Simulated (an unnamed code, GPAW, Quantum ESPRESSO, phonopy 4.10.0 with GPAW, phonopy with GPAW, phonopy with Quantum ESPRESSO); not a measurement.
# BiBr3 (Pm-3m): what a setting does to phonons from forces, part 2 of 3

Aim: how the phonons of BiBr3 (Pm-3m) from displaced cells move with one setting.

Quantum ESPRESSO 7.5; DFT LDA, scalar-relativistic, plane waves, JTH PAW pseudopotentials (first level; the others are named where they enter).

So far, highest optical zone-centre mode (no LO-TO term) (cm⁻¹): step 5 (from forces to phonons, Quantum ESPRESSO LDA (own cell)) -25.4; step 7 (from forces to phonons, shift 0.02 Å, LDA, phonopy 4.10.0 with GPAW) 95.7.

The structure was built from a prototype and need not be the compound's stable phase.

## Step 8: Side by side: Quantum ESPRESSO LDA JTH PAW 40 (own cell) and GPAW LDA szp(dzp), shift 0.02 A

Both runs label their modes, so like is set beside like.

Numbers from this step:

```yaml
root_mean_square_difference: 70.44 cm⁻¹
largest_difference: 121.1 cm⁻¹
```

Optical modes, paired by symmetry label. Frequencies side by side, by row:

| q (reciprocal lattice) | mode | Quantum ESPRESSO LDA JTH PAW 40 (own cell) (cm⁻¹) | GPAW LDA szp(dzp), shift 0.02 A (cm⁻¹) |
| --- | --- | --- | --- |
| 0 0 0 | 1 | -61.57 | -75.67 |
| 0 0 0 | 2 | -61.57 | -75.67 |
| 0 0 0 | 3 | -61.57 | -75.67 |
| 0 0 0 | 4 | -35.67 | -40.36 |
| 0 0 0 | 5 | -35.67 | -40.36 |
| 0 0 0 | 6 | -35.67 | -40.36 |
| 0 0 0 | 7 | -25.41 | 95.69 |
| 0 0 0 | 8 | -25.41 | 95.69 |
| 0 0 0 | 9 | -25.41 | 95.69 |

The largest difference on the solved modes is 121.1 cm⁻¹, 197 % of the first level's largest frequency in size, on a mode that goes from 25i to 96 cm⁻¹.

## Step 9: Forces on displaced atoms, shift 0.001 Å

forces.py reads:

```python
import os
import numpy as np
from ase.io import read, write
from gpaw import GPAW, FermiDirac
from glob import glob
from ase.parallel import parprint, world

def calculator(label):
    return GPAW(mode='lcao', basis='szp(dzp)', h=0.14, xc='LDA', kpts={'size': (4, 4, 4), 'gamma': True},
                occupations=FermiDirac(0.01), convergence={'density': 1e-7}, maxiter=200, txt=label + '.txt')

forces = []
for name in sorted(glob('POSCAR-*')):
    atoms = read(name, format='vasp')
    atoms.calc = calculator(name.replace('POSCAR', 'disp'))
    forces.append(atoms.get_forces())
    parprint(name, 'energy', round(atoms.get_potential_energy(), 6), 'eV  largest force', round(float(abs(forces[-1]).max()), 5), 'eV/A', flush=True)
if world.rank == 0:
    np.save('forces.npy', np.array(forces))
```

POSCAR reads:

```
Bi Br
 1.0000000000000000
     5.5984077999999995    0.0000000000000000    0.0000000000000000
     0.0000000000000000    5.5984077999999995    0.0000000000000000
     0.0000000000000000    0.0000000000000000    5.5984077999999995
 Bi  Br 
   1   3
Direct
  0.0000000000000000  0.0000000000000000  0.0000000000000000
  0.5000000000000000  0.0000000000000000  0.0000000000000000
  0.0000000000000000  0.5000000000000000  0.0000000000000000
  0.0000000000000000  0.0000000000000000  0.5000000000000000
```

displace.py reads:

```python
import phonopy
from phonopy.interface.calculator import read_crystal_structure, write_supercells_with_displacements

cell, info = read_crystal_structure('POSCAR', interface_mode='vasp')
ph = phonopy.Phonopy(cell, supercell_matrix=[1, 1, 1], primitive_matrix='P')
ph.generate_displacements(distance=0.001)
write_supercells_with_displacements('vasp', ph.supercell, ph.supercells_with_displacements)
ph.save('phonopy_disp.yaml')
print(len(ph.supercells_with_displacements), 'displaced supercells of', len(ph.supercell), 'atoms')
```

Launch:

```bash
python displace.py
mpirun -n 2 gpaw python forces.py
```

The program printed:

```text
POSCAR-001 energy -10.50811 eV  largest force 0.00219 eV/A
POSCAR-002 energy -10.50811 eV  largest force 0.00155 eV/A
```

The largest force components lie between 0.0015 and 0.0022 eV/Å; forces this small want a tight SCF. The forces don't sum to zero: up to 3.4e-4 eV/Å is left over, a ripple of the grid that the frequencies inherit.

## Step 10: Force constants by phonopy, shift 0.001 Å

phonons.py reads:

```python
import numpy as np
import phonopy

ph = phonopy.load('phonopy_disp.yaml', produce_fc=False, is_nac=False)
f = np.load('forces.npy')
ph.forces = f - f.mean(axis=1, keepdims=True)
ph.produce_force_constants()
ph.symmetrize_force_constants()
ph.run_qpoints([[0, 0, 0]])
print('THz', np.round(ph.qpoints.frequencies[0], 3))
ph.set_irreps([0, 0, 0], degeneracy_tolerance=0.05)
ph.show_irreps()
```

Launch:

```bash
python phonons.py
```

The program printed:

```text
THz [-2.193 -2.193 -2.193 -0.908 -0.908 -0.908 -0.    -0.     0.     2.926
  2.926  2.926]

-------------------------------
  Irreducible representations
-------------------------------
q-point: [0. 0. 0.]
Point group: m-3m
Point group at q-point: m-3m

Original rotation matrices:

     1         2         3         4         5         6
 --------  --------  --------  --------  --------  --------
  1  0  0  -1  0  0   0 -1  0   0  1  0  -1  0  0   1  0  0
  0  1  0   0 -1  0   1  0  0  -1  0  0   0 -1  0   0  1  0
  0  0  1   0  0 -1   0  0  1   0  0 -1   0  0  1   0  0 -1

     7         8         9        10        11        12
 --------  --------  --------  --------  --------  --------
[...]
13        14        15        16        17        18
 --------  --------  --------  --------  --------  --------
[...]
37        38        39        40        41        42
[...]
43        44        45        46        47        48
[...]
Transformation matrix:

 1.000  0.000  0.000
 0.000  1.000  0.000
 0.000  0.000  1.000
[...]
C4^2       sgh       C2        sgd       C3        S6
[...]
C2        sgd       C3        S6        C4        S4
[...]
C3        S6        C2        sgd       C3        S6
[...]
C4        S4        C3        S6        C4        S4
[...]
C3        S6        C2        sgd       C3        S6
 --------  --------  --------  --------  --------  --------
[...]
C2        sgd       C3        S6        C4        S4
 --------  --------  --------  --------  --------  --------
[...]
0  0 -1   0  0  1   0  0 -1   0  0  1   0  0 -1   0  0  1
  0 -1  0   0  1  0  -1  0  0   1  0  0   0  1  0   0 -1  0

Character table:

  1 (  -2.193): T1u
    ( 3,   0.0) ( 3, 180.0) ( 1,   0.0) ( 1, 180.0) ( 1, 180.0) ( 1,   0.0)
    ( 1,   0.0) ( 1, 180.0) ( 1, 180.0) ( 1,   0.0) ( 1, 180.0) ( 1,   0.0)
    ( 1, 180.0) ( 1,   0.0) ( 1, 180.0) ( 1,   0.0) ( 0,   0.0) ( 0,   0.0)
[...]
4 (  -0.908): T2u
[...]
7 (  -0.000): T1u
[...]
10 (   2.926): T1u
[...]
( 0,   0.0) ( 0,   0.0) ( 1, 180.0) ( 1,   0.0) ( 0,   0.0) ( 0,   0.0)
    ( 1, 180.0) ( 1,   0.0) ( 0,   0.0) ( 0,   0.0) ( 1,   0.0) ( 1, 180.0)
```

The highest optical mode goes from 25i cm⁻¹ in the first run to 98 cm⁻¹ in the same cell.

## Step 11: The two compared: Quantum ESPRESSO LDA JTH PAW 40 (own cell) and GPAW LDA szp(dzp), shift 0.001 A

Numbers from this step:

```yaml
root_mean_square_difference: 71.39 cm⁻¹
largest_difference: 123 cm⁻¹
```

Optical modes, paired by symmetry label. Frequencies side by side, by row:

| q (reciprocal lattice) | mode | Quantum ESPRESSO LDA JTH PAW 40 (own cell) (cm⁻¹) | GPAW LDA szp(dzp), shift 0.001 A (cm⁻¹) |
| --- | --- | --- | --- |
| 0 0 0 | 1 | -61.57 | -73.14 |
| 0 0 0 | 2 | -61.57 | -73.14 |
| 0 0 0 | 3 | -61.57 | -73.14 |
| 0 0 0 | 4 | -35.67 | -30.3 |
| 0 0 0 | 5 | -35.67 | -30.3 |
| 0 0 0 | 6 | -35.67 | -30.3 |
| 0 0 0 | 7 | -25.41 | 97.59 |
| 0 0 0 | 8 | -25.41 | 97.59 |
| 0 0 0 | 9 | -25.41 | 97.59 |

The largest difference on the solved modes is 123.0 cm⁻¹, 200 % of the first level's largest frequency in size, on a mode that goes from 25i to 98 cm⁻¹.

## Step 12: Forces on displaced atoms, shift 0.005 Å

forces.py is that of step 9.

POSCAR is that of step 9.

Changes to displace.py since step 9:

```diff
@@ -5,3 +5,3 @@
 ph = phonopy.Phonopy(cell, supercell_matrix=[1, 1, 1], primitive_matrix='P')
-ph.generate_displacements(distance=0.001)
+ph.generate_displacements(distance=0.005)
 write_supercells_with_displacements('vasp', ph.supercell, ph.supercells_with_displacements)
```

Launch:

```bash
python displace.py
mpirun -n 2 gpaw python forces.py
```

The program printed:

```text
POSCAR-001 energy -10.508104 eV  largest force 0.01095 eV/A
POSCAR-002 energy -10.5081 eV  largest force 0.00774 eV/A
```

The largest force components lie between 0.0077 and 0.011 eV/Å. The forces don't sum to zero: up to 0.0016 eV/Å is left over, a ripple of the grid that the frequencies inherit.

## Step 13: From forces to phonons, shift 0.005 Å

phonons.py is that of step 10.

Launch:

```bash
python phonons.py
```

The program printed:

```text
THz [-2.2   -2.2   -2.2   -0.946 -0.946 -0.946 -0.     0.     0.     2.919
  2.919  2.919]

-------------------------------
  Irreducible representations
-------------------------------
q-point: [0. 0. 0.]
Point group: m-3m
Point group at q-point: m-3m

Original rotation matrices:

     1         2         3         4         5         6
 --------  --------  --------  --------  --------  --------
  1  0  0  -1  0  0   0 -1  0   0  1  0  -1  0  0   1  0  0
  0  1  0   0 -1  0   1  0  0  -1  0  0   0 -1  0   0  1  0
  0  0  1   0  0 -1   0  0  1   0  0 -1   0  0  1   0  0 -1

     7         8         9        10        11        12
 --------  --------  --------  --------  --------  --------
[...]
13        14        15        16        17        18
 --------  --------  --------  --------  --------  --------
[...]
37        38        39        40        41        42
[...]
43        44        45        46        47        48
[...]
Transformation matrix:

 1.000  0.000  0.000
 0.000  1.000  0.000
 0.000  0.000  1.000
[...]
C4^2       sgh       C2        sgd       C3        S6
[...]
C2        sgd       C3        S6        C4        S4
[...]
C3        S6        C2        sgd       C3        S6
[...]
C4        S4        C3        S6        C4        S4
[...]
C3        S6        C2        sgd       C3        S6
 --------  --------  --------  --------  --------  --------
[...]
C2        sgd       C3        S6        C4        S4
 --------  --------  --------  --------  --------  --------
[...]
0  0 -1   0  0  1   0  0 -1   0  0  1   0  0 -1   0  0  1
  0 -1  0   0  1  0  -1  0  0   1  0  0   0  1  0   0 -1  0

Character table:

  1 (  -2.200): T1u
    ( 3,   0.0) ( 3, 180.0) ( 1,   0.0) ( 1, 180.0) ( 1, 180.0) ( 1,   0.0)
    ( 1,   0.0) ( 1, 180.0) ( 1, 180.0) ( 1,   0.0) ( 1, 180.0) ( 1,   0.0)
    ( 1, 180.0) ( 1,   0.0) ( 1, 180.0) ( 1,   0.0) ( 0,   0.0) ( 0,   0.0)
[...]
4 (  -0.946): T2u
[...]
7 (  -0.000): T1u
[...]
10 (   2.919): T1u
[...]
( 0,   0.0) ( 0,   0.0) ( 1, 180.0) ( 1,   0.0) ( 0,   0.0) ( 0,   0.0)
    ( 1, 180.0) ( 1,   0.0) ( 0,   0.0) ( 0,   0.0) ( 1,   0.0) ( 1, 180.0)
```

The highest optical mode goes from 25i cm⁻¹ in the first run to 97 cm⁻¹ in the same cell.

## Step 14: Side by side: Quantum ESPRESSO LDA JTH PAW 40 (own cell) and GPAW LDA szp(dzp), shift 0.005 A

Worked out from the results:

| Property | Result |
| --- | --- |
| root-mean-square difference | 71.25 cm⁻¹ |
| largest difference | 122.8 cm⁻¹ |

Optical modes, paired by symmetry label. Frequencies side by side, by row:

| q (reciprocal lattice) | mode | Quantum ESPRESSO LDA JTH PAW 40 (own cell) (cm⁻¹) | GPAW LDA szp(dzp), shift 0.005 A (cm⁻¹) |
| --- | --- | --- | --- |
| 0 0 0 | 1 | -61.57 | -73.38 |
| 0 0 0 | 2 | -61.57 | -73.38 |
| 0 0 0 | 3 | -61.57 | -73.38 |
| 0 0 0 | 4 | -35.67 | -31.55 |
| 0 0 0 | 5 | -35.67 | -31.55 |
| 0 0 0 | 6 | -35.67 | -31.55 |
| 0 0 0 | 7 | -25.41 | 97.37 |
| 0 0 0 | 8 | -25.41 | 97.37 |
| 0 0 0 | 9 | -25.41 | 97.37 |

The largest difference on the solved modes is 122.8 cm⁻¹, 199 % of the first level's largest frequency in size, on a mode that goes from 25i to 97 cm⁻¹.

## Step 15: Forces on displaced atoms, shift 0.05 Å

forces.py is that of step 12.

POSCAR is that of step 12.

Changes to displace.py since step 12:

```diff
@@ -5,3 +5,3 @@
 ph = phonopy.Phonopy(cell, supercell_matrix=[1, 1, 1], primitive_matrix='P')
-ph.generate_displacements(distance=0.005)
+ph.generate_displacements(distance=0.05)
 write_supercells_with_displacements('vasp', ph.supercell, ph.supercells_with_displacements)
```

Launch:

```bash
python displace.py
mpirun -n 2 gpaw python forces.py
```

The program printed:

```text
POSCAR-001 energy -10.507629 eV  largest force 0.11668 eV/A
POSCAR-002 energy -10.507269 eV  largest force 0.08137 eV/A
```

The largest force components lie between 0.081 and 0.12 eV/Å.

## Step 16: Force constants by phonopy, shift 0.05 Å

phonons.py is that of step 13.

Launch:

```bash
python phonons.py
```

The program printed:

```text
THz [-2.226 -2.226 -2.226 -1.443 -1.443 -1.443 -0.    -0.     0.     2.969
  2.969  2.969]

-------------------------------
  Irreducible representations
-------------------------------
q-point: [0. 0. 0.]
Point group: m-3m
Point group at q-point: m-3m

Original rotation matrices:

     1         2         3         4         5         6
 --------  --------  --------  --------  --------  --------
  1  0  0  -1  0  0   0 -1  0   0  1  0  -1  0  0   1  0  0
  0  1  0   0 -1  0   1  0  0  -1  0  0   0 -1  0   0  1  0
  0  0  1   0  0 -1   0  0  1   0  0 -1   0  0  1   0  0 -1

     7         8         9        10        11        12
 --------  --------  --------  --------  --------  --------
[...]
13        14        15        16        17        18
 --------  --------  --------  --------  --------  --------
[...]
37        38        39        40        41        42
[...]
43        44        45        46        47        48
[...]
Transformation matrix:

 1.000  0.000  0.000
 0.000  1.000  0.000
 0.000  0.000  1.000
[...]
C4^2       sgh       C2        sgd       C3        S6
[...]
C2        sgd       C3        S6        C4        S4
[...]
C3        S6        C2        sgd       C3        S6
[...]
C4        S4        C3        S6        C4        S4
[...]
C3        S6        C2        sgd       C3        S6
 --------  --------  --------  --------  --------  --------
[...]
C2        sgd       C3        S6        C4        S4
 --------  --------  --------  --------  --------  --------
[...]
0  0 -1   0  0  1   0  0 -1   0  0  1   0  0 -1   0  0  1
  0 -1  0   0  1  0  -1  0  0   1  0  0   0  1  0   0 -1  0

Character table:

  1 (  -2.226): T1u
    ( 3,   0.0) ( 3, 180.0) ( 1,   0.0) ( 1, 180.0) ( 1, 180.0) ( 1,   0.0)
    ( 1,   0.0) ( 1, 180.0) ( 1, 180.0) ( 1,   0.0) ( 1, 180.0) ( 1,   0.0)
    ( 1, 180.0) ( 1,   0.0) ( 1, 180.0) ( 1,   0.0) ( 0,   0.0) ( 0,   0.0)
[...]
4 (  -1.443): T2u
[...]
7 (  -0.000): T1u
[...]
10 (   2.969): T1u
[...]
( 0,   0.0) ( 0,   0.0) ( 1, 180.0) ( 1,   0.0) ( 0,   0.0) ( 0,   0.0)
    ( 1, 180.0) ( 1,   0.0) ( 0,   0.0) ( 0,   0.0) ( 1,   0.0) ( 1, 180.0)
```

The highest optical mode goes from 25i cm⁻¹ in the first run to 99 cm⁻¹ in the same cell.

## Step 17: Side by side: Quantum ESPRESSO LDA JTH PAW 40 (own cell) and GPAW LDA szp(dzp), shift 0.05 A

Numbers from this step:

```yaml
root_mean_square_difference: 72.59 cm⁻¹
largest_difference: 124.5 cm⁻¹
```

Optical modes, paired by symmetry label. Frequencies side by side, by row:

| q (reciprocal lattice) | mode | Quantum ESPRESSO LDA JTH PAW 40 (own cell) (cm⁻¹) | GPAW LDA szp(dzp), shift 0.05 A (cm⁻¹) |
| --- | --- | --- | --- |
| 0 0 0 | 1 | -61.57 | -74.25 |
| 0 0 0 | 2 | -61.57 | -74.25 |
| 0 0 0 | 3 | -61.57 | -74.25 |
| 0 0 0 | 4 | -35.67 | -48.14 |
| 0 0 0 | 5 | -35.67 | -48.14 |
| 0 0 0 | 6 | -35.67 | -48.14 |
| 0 0 0 | 7 | -25.41 | 99.05 |
| 0 0 0 | 8 | -25.41 | 99.05 |
| 0 0 0 | 9 | -25.41 | 99.05 |

The largest difference on the solved modes is 124.5 cm⁻¹, 202 % of the first level's largest frequency in size, on a mode that goes from 25i to 99 cm⁻¹.

## Step 18: Displaced cells, shift 0.1 Å

forces.py is that of step 15.

POSCAR is that of step 15.

Changes to displace.py since step 15:

```diff
@@ -5,3 +5,3 @@
 ph = phonopy.Phonopy(cell, supercell_matrix=[1, 1, 1], primitive_matrix='P')
-ph.generate_displacements(distance=0.05)
+ph.generate_displacements(distance=0.1)
 write_supercells_with_displacements('vasp', ph.supercell, ph.supercells_with_displacements)
```

Launch:

```bash
python displace.py
mpirun -n 2 gpaw python forces.py
```

The program printed:

```text
POSCAR-001 energy -10.505002 eV  largest force 0.27652 eV/A
POSCAR-002 energy -10.504302 eV  largest force 0.19466 eV/A
```

The largest force components lie between 0.19 and 0.28 eV/Å.

## Step 19: From forces to phonons, shift 0.1 Å

phonons.py is that of step 16.

Launch:

```bash
python phonons.py
```

The program printed:

```text
THz [-2.022 -2.022 -2.022 -1.366 -1.366 -1.366 -0.    -0.     0.     3.355
  3.355  3.355]

-------------------------------
  Irreducible representations
-------------------------------
q-point: [0. 0. 0.]
Point group: m-3m
Point group at q-point: m-3m

Original rotation matrices:

     1         2         3         4         5         6
 --------  --------  --------  --------  --------  --------
  1  0  0  -1  0  0   0 -1  0   0  1  0  -1  0  0   1  0  0
  0  1  0   0 -1  0   1  0  0  -1  0  0   0 -1  0   0  1  0
  0  0  1   0  0 -1   0  0  1   0  0 -1   0  0  1   0  0 -1

     7         8         9        10        11        12
 --------  --------  --------  --------  --------  --------
[...]
13        14        15        16        17        18
 --------  --------  --------  --------  --------  --------
[...]
37        38        39        40        41        42
[...]
43        44        45        46        47        48
[...]
Transformation matrix:

 1.000  0.000  0.000
 0.000  1.000  0.000
 0.000  0.000  1.000
[...]
C4^2       sgh       C2        sgd       C3        S6
[...]
C2        sgd       C3        S6        C4        S4
[...]
C3        S6        C2        sgd       C3        S6
[...]
C4        S4        C3        S6        C4        S4
[...]
C3        S6        C2        sgd       C3        S6
 --------  --------  --------  --------  --------  --------
[...]
C2        sgd       C3        S6        C4        S4
 --------  --------  --------  --------  --------  --------
[...]
0  0 -1   0  0  1   0  0 -1   0  0  1   0  0 -1   0  0  1
  0 -1  0   0  1  0  -1  0  0   1  0  0   0  1  0   0 -1  0

Character table:

  1 (  -2.022): T1u
    ( 3,   0.0) ( 3, 180.0) ( 1,   0.0) ( 1, 180.0) ( 1, 180.0) ( 1,   0.0)
    ( 1,   0.0) ( 1, 180.0) ( 1, 180.0) ( 1,   0.0) ( 1, 180.0) ( 1,   0.0)
    ( 1, 180.0) ( 1,   0.0) ( 1, 180.0) ( 1,   0.0) ( 0,   0.0) ( 0,   0.0)
[...]
4 (  -1.366): T2u
[...]
7 (  -0.000): T1u
[...]
10 (   3.355): T1u
[...]
( 0,   0.0) ( 0,   0.0) ( 1, 180.0) ( 1,   0.0) ( 0,   0.0) ( 0,   0.0)
    ( 1, 180.0) ( 1,   0.0) ( 0,   0.0) ( 0,   0.0) ( 1,   0.0) ( 1, 180.0)
```

The highest optical mode goes from 25i cm⁻¹ in the first run to 112 cm⁻¹ in the same cell.

## Step 20: The two compared: Quantum ESPRESSO LDA JTH PAW 40 (own cell) and GPAW LDA szp(dzp), shift 0.1 A

Numbers from this step:

```
root-mean-square difference : 79.56 cm⁻¹
largest difference          : 137.3 cm⁻¹
```

Optical modes, paired by symmetry label. Frequencies side by side, by row:

| q (reciprocal lattice) | mode | Quantum ESPRESSO LDA JTH PAW 40 (own cell) (cm⁻¹) | GPAW LDA szp(dzp), shift 0.1 A (cm⁻¹) |
| --- | --- | --- | --- |
| 0 0 0 | 1 | -61.57 | -67.44 |
| 0 0 0 | 2 | -61.57 | -67.44 |
| 0 0 0 | 3 | -61.57 | -67.44 |
| 0 0 0 | 4 | -35.67 | -45.56 |
| 0 0 0 | 5 | -35.67 | -45.56 |
| 0 0 0 | 6 | -35.67 | -45.56 |
| 0 0 0 | 7 | -25.41 | 111.9 |
| 0 0 0 | 8 | -25.41 | 111.9 |
| 0 0 0 | 9 | -25.41 | 111.9 |

The largest difference on the solved modes is 137.3 cm⁻¹, 223 % of the first level's largest frequency in size, on a mode that goes from 25i to 112 cm⁻¹.

(Part 2 of 3 ends here.)

[Host names and launcher messages were left out of these logs when they were recorded.]

[Logs are printed without paths, hosts, clocks, repeated set-up lines and the standing remarks that a program may print on its own settings, such as how far it seeks lower states.]

[Hosts, paths, dates, database ids (printed as entryN), source tags and the programs' standing remarks are cut or masked in the printed files.]
